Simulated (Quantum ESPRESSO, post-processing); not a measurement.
# BP(110), H on both faces: a series in the number of layers, part 11 of 11

Aim: how the results for BP(110), H on both faces change with the number of layers.

Quantum ESPRESSO 7.5; plane-wave DFT, PBE, GBRV ultrasoft pseudopotentials.

So far. Step 17 (Relaxing the ions, 11 layers): The relaxation lowers the energy by 3 meV an atom.

### 19. Self-consistent run, 11 layers: field 0.1 V/Å

m7.f1.in

```
&control
  prefix = 'm7.f1'
  outdir = './out'
  pseudo_dir = './pseudo'
  calculation = 'scf'
  tprnfor = .true.
  tefield = .true.
  dipfield = .true.
/
&system
  ibrav = 0
  nat = 26
  ntyp = 3
  ecutwfc = 40
  ecutrho = 200
  occupations = 'smearing'
  smearing = 'fd'
  degauss = 0.002
  edir = 3
  emaxpos = 0.97
  eopreg = 0.04
  eamp = 0.00194469
  nbnd = 50
/
&electrons
  conv_thr = 1e-09
  mixing_beta = 0.4
  electron_maxstep = 120
  mixing_mode = 'plain'
  startingpot = 'file'
/
ATOMIC_SPECIES
  H   1.0080  h_pbe_v1.4.uspp.F.UPF
  B   10.8100  b_pbe_v1.4.uspp.F.UPF
  P   30.9738  p_pbe_v1.5.uspp.F.UPF
CELL_PARAMETERS angstrom
  4.54541306200000 0.00000000000000 0.00000000000000
  0.00000000000000 3.21512276000000 0.00000000000000
  0.00000000000000 0.00000000000000 34.39818188318572
ATOMIC_POSITIONS crystal
  H   0.422212984000 0.500000000000 0.234029970000
  H   0.852452218400 0.000000000000 0.236962467400
  B   0.001141684500 0.000000000000 0.266154445600
  P   0.241666388000 0.500000000000 0.267814450500
  B   0.502595659200 0.500000000000 0.312926799400
  P   0.751508445300 0.000000000000 0.312830084900
  B   0.000602367400 0.000000000000 0.359683521900
  P   0.251113495900 0.500000000000 0.359724503300
  B   0.501557594500 0.500000000000 0.406442324500
  P   0.751408143500 0.000000000000 0.406465229100
  B   0.000993436900 0.000000000000 0.453219369900
  P   0.251058081600 0.500000000000 0.453194493400
  B   0.500799569200 0.500000000000 0.500000000000
  P   0.750948910100 0.000000000000 0.500000000000
  B   0.000993436900 0.000000000000 0.546780630100
  P   0.251058081600 0.500000000000 0.546805506600
  B   0.501557594500 0.500000000000 0.593557675500
  P   0.751408143500 0.000000000000 0.593534770900
  B   0.000602367400 0.000000000000 0.640316478100
  P   0.251113495900 0.500000000000 0.640275496700
  B   0.502595659200 0.500000000000 0.687073200600
  P   0.751508445300 0.000000000000 0.687169915100
  B   0.001141684500 0.000000000000 0.733845554400
  P   0.241666388000 0.500000000000 0.732185549500
  H   0.852452218400 0.000000000000 0.763037532600
  H   0.422212984000 0.500000000000 0.765970030000
K_POINTS automatic
  4 6 1 0 0 0
```

On the command line:

```sh
cp -r out/m7.f0.save out/m7.f1.save
OMP_NUM_THREADS=1 mpirun -n 4 pw.x -nk 2 -in m7.f1.in > m7.f1.out
```

The program printed:

```text
[banner, memory and clock lines left out]
Program PWSCF v.7.5 starts
[...]
number of electrons       =        92.00
     number of Kohn-Sham states=           50
     kinetic-energy cutoff     =      40.0000  Ry
     charge density cutoff     =     200.0000  Ry
[...]
number of k points=    14  Fermi-Dirac smearing, width (Ry)=  0.0020
[...]
Dense  grid:   162137 G-vectors     FFT dimensions: (  40,  27, 300)
[...]
The initial density is read from file :
[...]
negative rho (up, down):  4.828E-04 0.000E+00
[...]
Starting wfcs are   92 randomized atomic wfcs
[...]
negative rho (up, down):  4.830E-04 0.000E+00
[...]
estimated scf accuracy    <       0.03176970 Ry
[...]
negative rho (up, down):  4.807E-04 0.000E+00
[...]
estimated scf accuracy    <       0.38303809 Ry
[...]
negative rho (up, down):  4.811E-04 0.000E+00
[...]
estimated scf accuracy    <       0.00256010 Ry
[...]
negative rho (up, down):  4.816E-04 0.000E+00
[...]
estimated scf accuracy    <       0.00090562 Ry
[...]
negative rho (up, down):  4.812E-04 0.000E+00
[...]
estimated scf accuracy    <       0.00033577 Ry
[...]
negative rho (up, down):  4.813E-04 0.000E+00
[...]
estimated scf accuracy    <       0.00016340 Ry
[...]
negative rho (up, down):  4.818E-04 0.000E+00
[...]
estimated scf accuracy    <       0.00006274 Ry
[...]
negative rho (up, down):  4.823E-04 0.000E+00
[...]
estimated scf accuracy    <       0.00001038 Ry
[...]
negative rho (up, down):  4.826E-04 0.000E+00
[...]
estimated scf accuracy    <       0.00000052 Ry
[...]
negative rho (up, down):  4.827E-04 0.000E+00
[...]
estimated scf accuracy    <       0.00000005 Ry
[...]
negative rho (up, down):  4.827E-04 0.000E+00
[...]
estimated scf accuracy    <       0.00000011 Ry
[...]
negative rho (up, down):  4.827E-04 0.000E+00
[...]
estimated scf accuracy    <       0.00000001 Ry
[...]
negative rho (up, down):  4.827E-04 0.000E+00
[...]
estimated scf accuracy    <          7.8E-09 Ry
[...]
negative rho (up, down):  4.827E-04 0.000E+00
[...]
estimated scf accuracy    <          3.4E-09 Ry
[...]
negative rho (up, down):  4.827E-04 0.000E+00
[...]
Computed dipole along edir(3) :
        Dipole                0.2593 Ry au,          0.6590 Debye
        Dipole field          0.0010 Ry au,
        E field amplitude [Ha a.u.]:  1.9447E-03
        Potential amp.        0.1228 Ry
        Total length         62.4030 bohr
[...]
the Fermi energy is     3.4059 ev
!    total energy              =    -246.37784993 Ry
     estimated scf accuracy    <          4.0E-10 Ry
     smearing contrib. (-TS)   =      -0.00000000 Ry
     internal energy E=F+TS    =    -246.37784993 Ry
[...]
one-electron contribution =   -4656.56229826 Ry
     hartree contribution      =    2359.82243903 Ry
     xc contribution           =    -101.61385861 Ry
     ewald contribution        =    2151.97662733 Ry
     electric field correction =      -0.00075942 Ry
     convergence has been achieved in  15 iterations
     negative rho (up, down):  4.827E-04 0.000E+00
[...]
Total force =     0.002438     Total SCF correction =     0.000061
[...]
```

Run time: 2.1 min. Hardware: 4 MPI ranks of Arm Neoverse V2, shared host; peak memory 1.2 GiB.

Read from the output:

```
free energy                          : -3352.1414 eV
Fermi energy                         : 3.406 eV
dipole along the normal              : 0.1372 e·Å
valence top, on the run's zero       : 2.767 eV
conduction bottom, on the run's zero : 4.304 eV
gap by band count                    : 1.537 eV
```

### 20. The series side by side

The series in one table:

```csv
the number of layers,energy (eV),gap along the path (eV),vacuum level over the valence top of the mesh (eV),dipole at 0.1 V/Å (e Å),4πα/A (Å)
3 layers,-960.4345,2.475,4.7,0.04443,5.501
4 layers,-1259.4065,2.124,4.508,0.056,6.94
5 layers,-1558.3653,1.906,4.41,0.0676,8.37
6 layers,-1857.3273,1.787,4.351,0.07918,9.801
7 layers,-2156.2881,1.695,4.316,0.09071,11.23
8 layers,-2455.2499,1.635,4.29,0.1024,12.68
9 layers,-2754.2112,1.574,4.274,0.1139,14.1
11 layers,-3352.1346,1.492,4.254,0.1372,16.99
```

### 21. A check by hand

4πα/A grows by 0.891 Å for each Å of thickness (clamped-ion); 1 − 1/ε = 0.891 gives ε = 9.2.

### 22. Outcome

| Quantity | Value |
| --- | --- |
| clamped-ion ε from the slope of 4πα/A against thickness | 9.2 |
| gap at 11 layers | 1.49 eV |

**Reading.** The series holds 8 members; clamped-ion ε from the slope of 4πα/A against thickness: 9.2; gap at 11 layers: 1.49 eV (PBE, GBRV ultrasoft). So near one, the clamped-ion slope is touchy: 0.01 in it moves ε by 0.8. The gap goes from 2.47 to 1.49 eV as the slab grows from 5.4 to 18.3 Å; the bulk has 1.25 eV on its mesh, and the excess falls as thickness to the power -1.3. Semilocal gaps are too small; no spin-orbit coupling; every broken bond is capped, which crowds large atoms; the ions are held in the field.

[Logs are printed without paths, hosts, clocks, repeated set-up lines and the standing remarks that a program may print on its own settings, such as how far it seeks lower states.]

[Hosts, paths, dates, database ids (printed as entryN), source tags and the programs' standing remarks are cut or masked in the printed files.]

[Maps of the electrostatic potential energy from the unnamed code leave out the sawtooth potential of an applied field or a dipole correction, so their vacuum need not be flat; planar profiles and work functions include it.]
